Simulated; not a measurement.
# Nb2NS2 MXene bilayer, AA: dipole of the cell against applied field, fitted and tested on a withheld row

System: Nb2NS2 MXene bilayer, AA, 4 S, 4 Nb and 2 N in the cell. Cell as run: a = 3.234, b = 3.234, c = 31.612 Å, angles 90.0, 90.0, 120.0°, 10 atoms. From the study “Nb2NS2 MXene bilayer (AA) in a perpendicular field”.

Method: plane-wave DFT, PBEsol-D3(BJ), built-in PAW; response to a field along the normal, atoms held. The program's warnings: xc potential rough in thin density. There is no gap over 0.03 eV, with or without the field. The first relaxation ran with spin and lost its moment, and the later runs have none; other magnetic states were not tried. Spin-orbit coupling is left out.

Results; the value marked ? is withheld:

| applied field (V/Å) | dipole of the cell (e·Å) |
| --- | --- |
| -0.3 | -0.2331 |
| -0.1 | -0.0777 |
| 0 | 0.0000 |
| 0.1 | ? |
| 0.5 | 0.3886 |

**Question.** Fit the rows given and predict the dipole of the cell at applied field = 0.1 V/Å.

**Law.** In a weak field the induced dipole is proportional to the field, so the points should lie on a straight line whose intercept is the permanent dipole. In symbols, p = c0 + c1 F, with dipole of the cell in e·Å.

**Fit.** Least squares on 4 rows: the means are 0.025 for F and 0.01945 for the value; the sums about the means are Sxx = 0.3475 and Sxy = 0.270055. So c1 = Sxy/Sxx = 0.777137 and c0 = 0.01945 − c1 × 0.025 = 2.1583e-5.

| applied field (V/Å) | computed | fit | computed − fit |
| --- | --- | --- | --- |
| -0.3 | -0.2331 | -0.23312 | 0.00002 |
| -0.1 | -0.0777 | -0.07769 | -0.00001 |
| 0 | 0.0000 | 0.00002 | -0.00002 |
| 0.5 | 0.3886 | 0.38859 | 0.00001 |

The slope, 0.777 e Å²/V, is the response of the cell; times 14.40 eV Å it is a polarisability volume α of 11.2 Å³. Over the cell's area of 9.058 Å², 4πα/A = 15.5 Å, which in a slab model is d (1 − 1/ε).

**Prediction.** At applied field = 0.1 V/Å the law predicts 0.07774 e·Å. The computed value is 0.0777 e·Å, within one unit of its last digit of the prediction. The row lies between fitted rows, so this is an interpolation. The miss is of the size of the rounding of the printed values.

Wall times in the study that this comes from, which may hold more runs than are used here (PBEsol-D3(BJ), Nb2S2N, 10 atoms, k-mesh 18×18×1, cutoff 420 eV), all on 4 threads of AMD EPYC 9R45 (Zen 5), shared host:

| run | runs | wall time |
| --- | --- | --- |
| SCF, bands and DOS | 2 | 26 to 27 s each |
| SCF and bands | 3 | 13 to 14 s each |

[Hosts, paths, dates, database ids (printed as entryN), source tags and the programs' standing remarks are cut or masked in the printed files.]

[Maps of the electrostatic potential energy from the program leave out the sawtooth potential of an applied field or a dipole correction, so their vacuum need not be flat; planar profiles and work functions include it.]
